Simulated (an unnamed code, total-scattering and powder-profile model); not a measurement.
**The PDF of SrRhS3**

Space group Pm-3m (no. 221), a = 4.6748 Å.

```
site  atom    x    y    z
  1b    Rh  1/2  1/2  1/2
  1a    Sr    0    0    0
  3c     S  1/2    0  1/2
```

The structure is made up (other elements in a known structure type) and was relaxed with DFT (PBEsol) in that symmetry; it need not be stable.

Simulated PDF in the usual small-box form: Gaussian pair peaks weighted by bi bj/⟨b⟩² (atomic numbers for X-rays), the baseline −4πρ₀r, resolution damping and a Fourier cut at Qmax. Settings: neutron weights, Uiso Rh 0.0093, Sr 0.0087, S 0.0138 Å², Qmax 25 Å⁻¹, Qdamp 0.02 Å⁻¹, Qbroad 0.017 Å⁻¹, δ₂ 2.5 Å², r up to 18.0 Å, spherical particle of diameter 16 Å.

Q: Where are the maxima of G(r), and which pairs make the first ones?

| maximum (Å) | G (Å⁻²) | heaviest pairs near it |
| --- | --- | --- |
| 2.33 | 1.5 | Rh–S 2.337 Å, 6 per Rh on average |
| 3.30 | 3.1 | Sr–S 3.306 Å, 12 per Sr on average; S–S 3.306 Å, 8 per S on average |
| 4.05 | 2.0 | Rh–Sr 4.049 Å, 8 per Rh on average |

Weights bi bj/⟨b⟩² an atom pair: Rh–Rh 1.88, Rh–Sr 2.24, Rh–S 0.91, Sr–Sr 2.68, Sr–S 1.09, S–S 0.44.

Maxima of clear prominence from the shortest distance on, r in Å (G in Å⁻²): 2.33 (1.5), 3.30 (3.1), 4.05 (2.0), 4.67 (1.0), 5.22 (0.7), 5.72 (1.6), 6.61 (0.9), 7.74 (1.3), 8.73 (0.9), 10.43 (0.5), 11.98 (0.4).

r in Å, G in Å⁻²: 1.00 -0.6, 1.20 -0.7, 1.40 -0.8, 1.60 -0.8, 1.80 -0.9, 2.00 -1.0, 2.20 0.2, 2.40 1.1, 2.60 -1.1, 2.80 -1.3, 3.00 -1.0, 3.20 2.0, 3.40 2.1, 3.60 -1.1, 3.80 -1.0, 4.00 1.8, 4.20 0.1, 4.40 -1.2, 4.60 0.6, 4.80 0.0, 5.00 -0.8, 5.20 0.7, 5.40 -0.2, 5.60 0.8, 5.80 1.2, 6.00 -1.1, 6.20 -1.6, 6.40 -0.9, 6.60 0.9, 6.80 -0.1, 7.00 0.1, 7.20 -0.1, 7.40 0.4, 7.60 0.6, 7.80 1.1, 8.00 -0.2, 8.20 -0.5, 8.40 -0.4, 8.60 0.5, 8.80 0.7, 9.00 -0.8, 9.20 -1.0, 9.40 -0.5, 9.60 0.0, 9.80 0.2, 10.00 0.3, 10.20 0.4, 10.40 0.5, 10.60 0.2, 10.80 -0.1, 11.00 -0.3, 11.20 -0.5, 11.40 0.0, 11.60 0.0, 11.80 0.2, 12.00 0.4, 12.20 0.1, 12.40 -0.2, 12.60 0.0, 12.80 0.0, 13.00 -0.2, 13.20 -0.2, 13.40 -0.1, 13.60 0.0, 13.80 0.1, 14.00 0.1, 14.20 0.0, 14.40 0.0, 14.60 0.0, 14.80 0.0, 15.00 0.0, 15.20 0.0, 15.40 0.0, 15.60 0.0, 15.80 0.0, 16.00 0.0, 16.20 0.0, 16.40 0.0, 16.60 0.0, 16.80 0.0, 17.00 0.0, 17.20 0.0, 17.40 0.0, 17.60 0.0, 17.80 0.0, 18.00 0.0

Measured cost: 3.4 s on 4 threads of Intel Xeon Platinum 8375C at 2.90GHz (Ice Lake), shared host (unnamed code, cell relaxation, PBEsol, SrRhS3, 5 atoms, k-mesh 6×6×6, cutoff 420 eV).

[Logs are printed without paths, hosts, clocks, repeated set-up lines and the standing remarks that a program may print on its own settings, such as how far it seeks lower states.]

[A formula made up here can match a known compound.]
